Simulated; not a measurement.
# S on Ti(0001): change of the work function

Aim: the work function of Ti(0001) at several coverages of S (hcp site), and the dipole that each adsorbate carries.

Main program and level: unnamed code; plane-wave DFT, PBE, built-in PAW, in the first sound run; inputs show where later runs differ.

Most raw output is cut from this account.

## Step 1: Starting point

The cell holds 4 atoms: 4 Ti. Its edges and angles: a = 2.950 Å, b = 2.950 Å, c = 25.027 Å, α = 90.0°, β = 90.0°, γ = 60.0°. Vacuum lies along c.

## Step 2: The clean slab

The bare slab comes first, as the zero from which every change is counted. The two lowest layers are held at bulk places and the upper ones relax. The dipole correction removes the false field that a one-sided slab makes across the periodic vacuum, so each face gets a flat vacuum level of its own.

The input, input.yaml:

```yaml
crystal:
  lattice:
    - [2.95, 0.0, 0.0]
    - [1.475, 2.5547749412, 0.0]
    - [0.0, 0.0, 25.0269]
  atoms:
    - { symbol: Ti, position: [0.6666666667, 0.6666666667, 0.3596130564] }
    - { symbol: Ti, position: [0.0, 0.0, 0.4532043521] }
    - { symbol: Ti, position: [0.6666666667, 0.6666666667, 0.5467956479] }
    - { symbol: Ti, position: [0.0, 0.0, 0.6403869436] }
kpoints:
  mp_grid: { grid: [12, 12, 1] }
hamiltonian:
  xc: pbe
scf:
  occupations: { method: fermi_dirac, width: 0.1 }
  convergence: { dr2_threshold: 1.0e-08 }
efield:
  axis: 3
  dipole_correction: true
  ramp_position: 0.97
  ramp_width: 0.06
relax:
  f_tol: 0.02
  max_steps: 60
  constraints: [{ sites: [0, 1] }]
output:
  write_potential: true
  write_density: true
  volumetric_format: npy
```

Started as:

```bash
> dft run input.yaml --threads 4 --pin off --max-ram 12288MiB --backend cpu --events-out ev --progress --plain --runs-dir out
```

The job ended after 10 s (4 threads of Arm Neoverse V1, shared host; peak memory 0.51 GiB).

The steps of the relaxation:

```csv
step,energy less that of the first step (eV),largest force component (eV/Å)
1,0.0000,0.6136
2,-0.0393,0.4318
3,-0.0561,0.0119
```

Forces are held to the 6 operations that the run works with; a distortion that breaks them can't arise in this run.

The atoms that moved most (Å):

```csv
atom,dx,dy,dz,length
Ti4,0.000,0.000,-0.106,0.106
Ti3,0.000,0.000,0.068,0.068
```

Final coordinates:

```xyz
4
Lattice="2.9500 0.0000 0.0000 1.4750 2.5548 0.0000 0.0000 0.0000 25.0269" Properties=species:S:1:pos:R:3
Ti    2.9500    1.7032    9.0000
Ti    0.0000    0.0000   11.3423
Ti    2.9500    1.7032   13.7526
Ti    0.0000    0.0000   15.9213
```

This step gave:

- energy at zero smearing: -9996.7499 eV
- work function, upper face: 4.373 eV
- work function, lower face: 4.423 eV
- dipole along the normal: 0.002104 e·Å
- step between the vacuum levels: -0.05051 eV

Running mean over 2.342 Å of the planar mean; the ramp of the sawtooth is left out. The electron's electrostatic potential energy less the Fermi level by z:

```csv
z (Å),electron's electrostatic potential energy less the Fermi level (eV)
3.5,4.42
4.0,4.42
4.5,4.42
5.0,4.40
5.5,4.36
6.0,4.24
6.5,3.89
7.0,2.89
7.5,0.393
8.0,-3.13
8.5,-5.88
9.0,-6.74
9.5,-6.71
10.0,-6.59
10.5,-6.56
11.0,-6.58
11.5,-6.56
12.0,-6.38
12.5,-6.24
13.0,-6.32
13.5,-6.57
14.0,-6.94
14.5,-7.53
15.0,-7.68
15.5,-7.32
16.0,-6.81
16.5,-5.57
17.0,-2.61
17.5,0.849
18.0,3.07
18.5,3.92
19.0,4.22
19.5,4.32
20.0,4.36
20.5,4.37
21.0,4.37
21.5,4.37
```

The relaxation took 3 steps and lowered the energy by 0.056 eV; the largest force on the free atoms ends at 0.012 eV/Å.

The work function of the upper face is 4.37 eV.

## Step 3: Adsorbate added, k-mesh 4×4×1, coverage 0.111 ML

System of this step: S/Ti(0001). The cell holds 37 atoms: 36 Ti and 1 S. Its edges and angles: a = 8.850 Å, b = 8.850 Å, c = 27.122 Å, α = 90.0°, β = 90.0°, γ = 60.0°. Vacuum lies along c.

The clean slab as it ended is repeated in the plane and the adsorbate is set on one face; the cell's size fixes the coverage, and the k-mesh shrinks with it to keep the sampling density about even. Adsorbate and upper layers relax, since the dipole depends on the height.

The input, input.yaml:

```yaml
crystal:
  lattice:
    - [8.8500000001, 0.0, 0.0]
    - [4.425, 7.6643248235, 0.0]
    - [0.0, 0.0, 27.121613407]
  atoms:
    - { symbol: Ti, position: [0.2222222222, 0.2222222222, 0.3318386655] }
    - { symbol: Ti, position: [0.0, 0.0, 0.4182015217] }
    - { symbol: Ti, position: [0.2222222222, 0.2222222222, 0.5070717441] }
    - { symbol: Ti, position: [0.0, 0.0, 0.5870328745] }
    - { symbol: Ti, position: [0.2222222222, 0.5555555556, 0.3318386655] }
    - { symbol: Ti, position: [0.0, 0.3333333333, 0.4182015217] }
    - { symbol: Ti, position: [0.2222222222, 0.5555555556, 0.5070717441] }
    - { symbol: Ti, position: [0.0, 0.3333333333, 0.5870328745] }
[... 25 atom lines left out ...]
    - { symbol: Ti, position: [0.6666666667, 0.6666666667, 0.4182015217] }
    - { symbol: Ti, position: [0.8888888889, 0.8888888889, 0.5070717441] }
    - { symbol: Ti, position: [0.6666666667, 0.6666666667, 0.5870328745] }
    - { symbol: S, position: [0.2222222222, 0.2222222222, 0.6681613345] }
kpoints:
  mp_grid: { grid: [4, 4, 1] }
hamiltonian:
  xc: pbe
scf:
  occupations: { method: fermi_dirac, width: 0.1 }
  convergence: { dr2_threshold: 1.0e-08 }
efield:
  axis: 3
  dipole_correction: true
  ramp_position: 0.97
  ramp_width: 0.06
relax:
  f_tol: 0.02
  max_steps: 60
  constraints:
    - { sites: [0, 1, 4, 5, 8, 9, 12, 13, 16, 17, 20, 21, 24, 25, 28, 29, 32, 33] }
output:
  bader: true
  write_potential: true
  write_density: true
  volumetric_format: npy
```

Run time: 15 min. Hardware: 4 threads; peak memory 7.9 GiB; 43 min of CPU time.

The steps of the relaxation:

```csv
step,energy less that of the first step (eV),largest force component (eV/Å)
1,0.0000,3.2156
2,-0.7833,1.9571
3,-1.0048,0.4979
4,-1.0297,0.0490
5,-1.0319,0.0311
6,-1.0321,0.0055
```

The run keeps the 6 symmetry operations that it works with, so distortions that break them were not tested.

The atoms that moved most (Å):

```csv
atom,dx,dy,dz,length
S37,0.000,0.000,-0.394,0.394
Ti20,0.002,0.001,0.100,0.100
Ti16,0.000,-0.002,0.100,0.100
Ti8,-0.002,0.001,0.100,0.100
Ti35,0.000,0.000,-0.081,0.081
Ti28,0.033,-0.019,-0.056,0.068
Ti4,-0.033,-0.019,-0.056,0.068
Ti12,0.000,0.038,-0.056,0.068
```

The relaxed structure:

```xyz
37
Lattice="8.8500 0.0000 0.0000 4.4250 7.6643 0.0000 0.0000 0.0000 27.1216" Properties=species:S:1:pos:R:3
Ti    2.9500    1.7032    9.0000
Ti    0.0000    0.0000   11.3423
Ti    2.9500    1.7032   13.7804
Ti   -0.0332   -0.0192   15.8650
Ti    4.4250    4.2580    9.0000
Ti    1.4750    2.5548   11.3423
Ti    4.4300    4.2489   13.7481
Ti    1.4729    2.5560   16.0210
Ti    5.9000    6.8127    9.0000
Ti    2.9500    5.1095   11.3423
Ti    5.9104    6.8129   13.7481
Ti    2.9500    5.1479   15.8650
Ti    5.9000    1.7032    9.0000
Ti    2.9500    0.0000   11.3423
Ti    5.8947    1.7121   13.7481
Ti    2.9500   -0.0024   16.0210
Ti    7.3750    4.2580    9.0000
Ti    4.4250    2.5548   11.3423
Ti    7.3750    4.2580   13.7238
Ti    4.4271    2.5560   16.0210
Ti    8.8500    6.8127    9.0000
Ti    5.9000    5.1095   11.3423
Ti    8.8396    6.8129   13.7481
Ti    5.9299    5.0923   15.9152
Ti    8.8500    1.7032    9.0000
Ti    5.9000    0.0000   11.3423
Ti    8.8553    1.7121   13.7481
Ti    5.9332   -0.0192   15.8650
Ti   10.3250    4.2580    9.0000
Ti    7.3750    2.5548   11.3423
Ti   10.3200    4.2489   13.7481
Ti    7.3750    2.5893   15.9152
Ti   11.8000    6.8127    9.0000
Ti    8.8500    5.1095   11.3423
Ti   11.8000    6.8127   13.6714
Ti    8.8201    5.0923   15.9152
S     2.9500    1.7032   17.7273
```

This step gave:

| Property | Result |
| --- | --- |
| energy at zero smearing | -90876.2161 eV |
| work function, upper face | 4.503 eV |
| work function, lower face | 4.418 eV |
| dipole along the normal | -0.03194 e·Å |
| step between the vacuum levels | 0.08522 eV |

Running mean over 2.342 Å of the planar mean; the ramp of the sawtooth is left out. Table of electron's electrostatic potential energy less the Fermi level by z:

z (Å), electron's electrostatic potential energy less the Fermi level (eV) and a bar from the least value:
```
        4       4.42 ##############################
        5       4.40 ##############################
        6       4.23 #############################
        7       2.89 ##########################
        8      -3.13 ###########
        9      -6.74 ##
       10      -6.59 ##
       11      -6.58 ##
       12      -6.43 ###
       13      -6.38 ###
       14      -6.90 ##
       15      -7.52 
       16      -6.88 ##
       17      -3.34 ##########
       18       2.25 ########################
       19       3.92 #############################
       20       4.46 ##############################
       21       4.50 ##############################
       22       4.50 ##############################
       23       4.50 ##############################
       24       4.50 ##############################
```

The relaxation took 6 steps and lowered the energy by 1.0 eV; the largest force on the free atoms ends at 0.0055 eV/Å.

The covered face has 4.50 eV, +0.13 eV against the clean one; the bare back face has moved by -0.01 eV, a measure of how thin the slab is.

## Step 4: Adsorbate added, k-mesh 6×6×1, coverage 0.25 ML

System of this step: S/Ti(0001). The cell holds 17 atoms: 16 Ti and 1 S. Its edges and angles: a = 5.900 Å, b = 5.900 Å, c = 27.122 Å, α = 90.0°, β = 90.0°, γ = 60.0°. Vacuum lies along c.

Another coverage, to see how the dipoles act on each other as their distance changes.

The input, input.yaml:

```yaml
crystal:
  lattice:
    - [5.9, 0.0, 0.0]
    - [2.95, 5.1095498824, 0.0]
    - [0.0, 0.0, 27.121613407]
  atoms:
    - { symbol: Ti, position: [0.3333333333, 0.3333333333, 0.3318386655] }
    - { symbol: Ti, position: [0.0, 0.0, 0.4182015217] }
    - { symbol: Ti, position: [0.3333333333, 0.3333333333, 0.5070717441] }
    - { symbol: Ti, position: [0.0, 0.0, 0.5870328745] }
    - { symbol: Ti, position: [0.3333333333, 0.8333333333, 0.3318386655] }
    - { symbol: Ti, position: [0.0, 0.5, 0.4182015217] }
    - { symbol: Ti, position: [0.3333333333, 0.8333333333, 0.5070717441] }
    - { symbol: Ti, position: [0.0, 0.5, 0.5870328745] }
    - { symbol: Ti, position: [0.8333333333, 0.3333333333, 0.3318386655] }
    - { symbol: Ti, position: [0.5, 0.0, 0.4182015217] }
    - { symbol: Ti, position: [0.8333333333, 0.3333333333, 0.5070717441] }
    - { symbol: Ti, position: [0.5, 0.0, 0.5870328745] }
    - { symbol: Ti, position: [0.8333333333, 0.8333333333, 0.3318386655] }
    - { symbol: Ti, position: [0.5, 0.5, 0.4182015217] }
    - { symbol: Ti, position: [0.8333333333, 0.8333333333, 0.5070717441] }
    - { symbol: Ti, position: [0.5, 0.5, 0.5870328745] }
    - { symbol: S, position: [0.3333333333, 0.3333333333, 0.6681613345] }
kpoints:
  mp_grid: { grid: [6, 6, 1] }
hamiltonian:
  xc: pbe
scf:
  occupations: { method: fermi_dirac, width: 0.1 }
  convergence: { dr2_threshold: 1.0e-08 }
efield:
  axis: 3
  dipole_correction: true
  ramp_position: 0.97
  ramp_width: 0.06
relax:
  f_tol: 0.02
  max_steps: 60
  constraints: [{ sites: [0, 1, 4, 5, 8, 9, 12, 13] }]
output:
  bader: true
  dos: { projected: true, e_range: [-8, 4] }
  write_potential: true
  write_density: true
  volumetric_format: npy
  elf: true
```

The job ended after 2.7 min (4 threads; peak memory 2.4 GiB; 11 min of CPU time).

The steps of the relaxation:

```csv
step,energy less that of the first step (eV),largest force component (eV/Å)
1,0.0000,3.3277
2,-0.7721,2.0736
3,-1.0365,0.3252
4,-1.0564,0.0662
5,-1.0617,0.0097
```

The run keeps the 6 symmetry operations that it works with, so distortions that break them were not tested.

The atoms that moved most (Å):

```csv
atom,dx,dy,dz,length
S17,0.000,0.000,-0.403,0.403
Ti4,0.000,0.000,-0.147,0.147
Ti8,-0.007,0.004,0.101,0.101
Ti16,0.007,0.004,0.101,0.101
Ti12,0.000,-0.008,0.101,0.101
Ti15,-0.028,-0.016,-0.039,0.051
Ti7,0.028,-0.016,-0.039,0.051
Ti11,0.000,0.033,-0.039,0.051
```

The relaxed structure:

```xyz
17
Lattice="5.9000 0.0000 0.0000 2.9500 5.1095 0.0000 0.0000 0.0000 27.1216" Properties=species:S:1:pos:R:3
Ti    2.9500    1.7032    9.0000
Ti    0.0000    0.0000   11.3423
Ti    2.9500    1.7032   13.7798
Ti    0.0000    0.0000   15.7746
Ti    4.4250    4.2580    9.0000
Ti    1.4750    2.5548   11.3423
Ti    4.4534    4.2416   13.7136
Ti    1.4681    2.5588   16.0223
Ti    5.9000    1.7032    9.0000
Ti    2.9500    0.0000   11.3423
Ti    5.9000    1.7360   13.7136
Ti    2.9500   -0.0080   16.0223
Ti    7.3750    4.2580    9.0000
Ti    4.4250    2.5548   11.3423
Ti    7.3466    4.2416   13.7136
Ti    4.4319    2.5588   16.0223
S     2.9500    1.7032   17.7189
```

Numbers from this step:

```yaml
energy_at_zero_smearing: -40892.4848 eV
work_function_upper_face: 4.731 eV
work_function_lower_face: 4.413 eV
dipole_along_the_normal: -0.05295 e·Å
step_between_the_vacuum_levels: 0.3178 eV
```

The density of states has structure finer than the step of the table below, so its rows give means over 0.2 eV, whole bins alone (the curve runs from -8 to 0.75 eV). Peaks (eV: height): -1.17: 44.3, -0.96: 41.4, -0.81: 59.0, -0.63: 64.3, 0.03: 38.3, 0.15: 50.6, 0.30: 46.3.

Density of states against energy, zero at the Fermi level; means over each step:

energy (eV), density of states (states/eV a cell) and a bar:
```
     -6.0        0.0 
     -5.8        0.0 
     -5.6        1.0 #
     -5.4        1.1 #
     -5.2        1.3 #
     -5.0        1.2 #
     -4.8        1.8 #
     -4.6        3.7 ###
     -4.4        3.1 ##
     -4.2        3.8 ###
     -4.0        3.8 ###
     -3.8        9.1 #######
     -3.6       16.6 #############
     -3.4        4.1 ###
     -3.2        5.4 ####
     -3.0        4.2 ###
     -2.8        8.4 #######
     -2.6        8.0 ######
     -2.4       11.1 #########
     -2.2       16.9 #############
     -2.0       16.1 ############
     -1.8       22.0 #################
     -1.6       20.5 ################
     -1.4       17.6 ##############
     -1.2       23.8 ##################
     -1.0       21.8 #################
     -0.8       35.6 ############################
     -0.6       26.2 ####################
     -0.4       14.6 ###########
     -0.2       23.0 ##################
      0.0       29.7 #######################
      0.2       36.0 ############################
      0.4       38.7 ##############################
      0.6       31.2 ########################
```

Projected DOS per atom over height of the atomic layer and energy from the Fermi level. Layers: Ti4 Ti4 Ti4 Ti4 S from below.

Ten even steps from '0' (0.00 states/eV) to '9' (4.86 states/eV), each cell a mean:
```
53340
53340
42120
33330
32220
12220
22321
12210
01100
00001
00006
00019
00001
00000
00000
00000
00000
00000
00000
00000
00000
00000
```
Columns: height of the atomic layer (Å) from 9 to 17.7 (not evenly spaced); rows upwards: energy from the Fermi level (eV) from -7.96 to 0.745.

ELF in the ca plane at fractional y = 0.333, with atoms of Ti and S within 0.2 Å of it. It is the smooth field of the valence electrons, not physical close to the nuclei.

Ten even steps from '0' (0.00) to '9' (0.91), each cell a mean:
```
55213322233135521332211100000000000000000000
45524665652264552466554320000000000000000000
12624787762361262478776421000000000000000000
55524655552255552465544310000000000000000000
44223321233124422332211100000000000000000000
11233112113321124312210112211000000000000000
23442123113532245312311356543100000000000000
11233112113311123311113788875310000000000000
55213322233125531332127889998531000000000000
45524765553265462354358734998631000000000000
12624887763262163365468602899741000000000000
55524655553155552354358856998631000000000000
44223321123124421331126899997521000000000000
11233112113321123312212688875310000000000000
23442123113532245312311245542100000000000000
11233112113311123312210011110000000000000000
```
Columns run along c (16.0 Å, from fractional 0.33 to 0.92 of the cell), rows up along a (5.9 Å). Atoms in or near the plane, at fractional coordinates: Ti at (0.33, 0.33), Ti at (0.51, 0.33), Ti at (0.33, 0.83), Ti at (0.51, 0.83), S at (0.65, 0.33).

Electrostatic potential energy in the ca plane at fractional y = 0.333, with atoms of Ti and S within 0.2 Å of it. With pseudopotentials it is smooth inside the atoms' cores, unlike the true potential.

Values in eV, 9 rows by 16 columns, each cell a mean:
```
-27  -2   1   1 -19 -22   1   0   3   6   6   7   7   7   7   7
-35  -5   3   2 -27 -30   1   3   4   6   6   7   7   7   7   7
-19   0  -2   1 -12 -14   1  -3   3   6   6   7   7   7   7   7
  0   2 -12  -2   2   1  -1 -13   1   5   6   7   7   7   7   7
-13   0  -4   0  -7 -10   0  -5  -6  -6   6   7   7   7   7   7
-34  -4   3   2 -24 -31   0   2 -23 -26   4   7   7   7   7   7
-31  -3   2   2 -20 -27   0   1 -20 -23   5   7   7   7   7   7
 -5   1  -8  -1  -2  -4  -1  -8  -1   0   6   7   7   7   7   7
 -2   1 -10  -2   0   0  -1 -11   1   6   6   7   7   7   7   7
```
Columns run along c (16.0 Å, from fractional 0.33 to 0.92 of the cell; values clipped at the 3rd and 97th percentile), rows up along a (5.9 Å). Atoms in or near the plane, at fractional coordinates: Ti at (0.33, 0.33), Ti at (0.51, 0.33), Ti at (0.33, 0.83), Ti at (0.51, 0.83), S at (0.65, 0.33).

Valence density in the ca plane at fractional y = 0.333, with atoms of Ti and S within 0.2 Å of it. It is the smooth field of the valence electrons, not physical close to the nuclei.

Values in units of 1e0 e/Å³, 9 rows by 16 columns, each cell a mean:
```
3.4 0.3 0.2 0.2 1.9 2.4 0.2 0.2 0.1 0.0 0.0 0.0 0.0 0.0 0.0 0.0
7.3 0.4 0.2 0.2 4.3 5.2 0.3 0.2 0.1 0.0 0.0 0.0 0.0 0.0 0.0 0.0
1.7 0.2 0.3 0.2 1.0 1.2 0.2 0.3 0.1 0.0 0.0 0.0 0.0 0.0 0.0 0.0
0.2 0.2 0.5 0.2 0.2 0.2 0.2 0.5 0.2 0.1 0.0 0.0 0.0 0.0 0.0 0.0
0.9 0.2 0.3 0.2 0.5 0.8 0.2 0.3 0.6 0.5 0.1 0.0 0.0 0.0 0.0 0.0
6.6 0.4 0.2 0.2 3.3 5.3 0.2 0.3 0.9 0.8 0.1 0.0 0.0 0.0 0.0 0.0
4.7 0.3 0.2 0.2 2.3 3.7 0.2 0.3 0.9 0.8 0.1 0.0 0.0 0.0 0.0 0.0
0.4 0.2 0.4 0.2 0.3 0.3 0.2 0.4 0.4 0.3 0.0 0.0 0.0 0.0 0.0 0.0
0.2 0.2 0.4 0.2 0.2 0.2 0.2 0.5 0.1 0.0 0.0 0.0 0.0 0.0 0.0 0.0
```
Columns run along c (16.0 Å, from fractional 0.33 to 0.92 of the cell), rows up along a (5.9 Å). Atoms in or near the plane, at fractional coordinates: Ti at (0.33, 0.33), Ti at (0.51, 0.33), Ti at (0.33, 0.83), Ti at (0.51, 0.83), S at (0.65, 0.33).

The relaxation took 5 steps and lowered the energy by 1.1 eV; the largest force on the free atoms ends at 0.0097 eV/Å.

By hand: a sheet of dipoles makes a step −p/(ε₀A) in the electron's potential. With e/ε₀ = 180.95 V·Å, p = -0.05295 e·Å and A = 30.15 Å², that is −180.95 × (-0.05295) / 30.15 = +0.318 eV, and the two vacuum levels of the run differ by +0.318 eV.

The covered face has 4.73 eV, +0.36 eV against the clean one; the bare back face has moved by -0.01 eV, a measure of how thin the slab is.

## Step 5: The covered slab, k-mesh 6×6×1, coverage 0.5 ML

System of this step: S/Ti(0001). The cell holds 18 atoms: 16 Ti and 2 S. Its edges and angles: a = 5.900 Å, b = 5.900 Å, c = 27.122 Å, α = 90.0°, β = 90.0°, γ = 60.0°. Vacuum lies along c.

Changes to input.yaml since step 4:

```diff
@@ -23,2 +23,3 @@
     - { symbol: S, position: [0.3333333333, 0.3333333333, 0.6681613345] }
+    - { symbol: S, position: [0.8333333333, 0.3333333333, 0.6681613345] }
 kpoints:
@@ -45,2 +46 @@
   volumetric_format: npy
-  elf: true
```

The job ended after 5.8 min (4 threads; peak memory 2.8 GiB; 23 min of CPU time).

The steps of the relaxation:

```csv
step,energy less that of the first step (eV),largest force component (eV/Å)
1,0.0000,2.6183
2,-1.4520,1.8375
3,-1.9058,0.6806
4,-1.9666,0.1296
5,-1.9754,0.0395
6,-1.9759,0.0268
7,-1.9761,0.0080
```

Forces are held to the 4 operations that the run works with; a distortion that breaks them can't arise in this run.

The atoms that moved most (Å):

```csv
atom,dx,dy,dz,length
S18,0.000,-0.098,-0.439,0.450
S17,0.000,-0.098,-0.439,0.450
Ti16,0.000,-0.075,0.104,0.129
Ti8,0.000,-0.075,0.104,0.129
Ti3,0.000,0.022,-0.048,0.053
Ti11,0.000,0.022,-0.048,0.053
Ti15,0.000,-0.015,-0.030,0.033
Ti7,0.000,-0.015,-0.030,0.033
```

Final coordinates:

```
Ti S
1.0
     5.90000    0.00000    0.00000
     2.95000    5.10955    0.00000
     0.00000    0.00000   27.12161
Ti S
16 2
Direct
  0.33333 0.33333 0.33184
  0.00000 0.00000 0.41820
  0.33117 0.33767 0.50531
  0.99735 0.00530 0.58739
  0.33333 0.83333 0.33184
  0.00000 0.50000 0.41820
  0.33479 0.83042 0.50597
  0.00736 0.48528 0.59088
  0.83333 0.33333 0.33184
  0.50000 0.00000 0.41820
  0.83117 0.33767 0.50531
  0.49735 0.00530 0.58739
  0.83333 0.83333 0.33184
  0.50000 0.50000 0.41820
  0.83479 0.83042 0.50597
  0.50736 0.48528 0.59088
  0.34295 0.31410 0.65198
  0.84295 0.31410 0.65198
```

The relaxation took 7 steps and lowered the energy by 2.0 eV; the largest force on the free atoms ends at 0.0080 eV/Å.

The covered face has 5.16 eV, +0.79 eV against the clean one; the bare back face has moved by -0.01 eV, a measure of how thin the slab is.

(Continued in part 2 of 2.)

[Logs are printed without paths, hosts, clocks, repeated set-up lines and the standing remarks that a program may print on its own settings, such as how far it seeks lower states.]

[Hosts, paths, dates, database ids (printed as entryN), source tags and the programs' standing remarks are cut or masked in the printed files.]

[Maps of the electrostatic potential energy from the program leave out the sawtooth potential of an applied field or a dipole correction, so their vacuum need not be flat; planar profiles and work functions include it.]

[The density of states shown here was stored with 400 of the rows of the run's finer table, so its peaks can read low, often by over a quarter, or be missed, and its means over a window can be off by a tenth or more.]
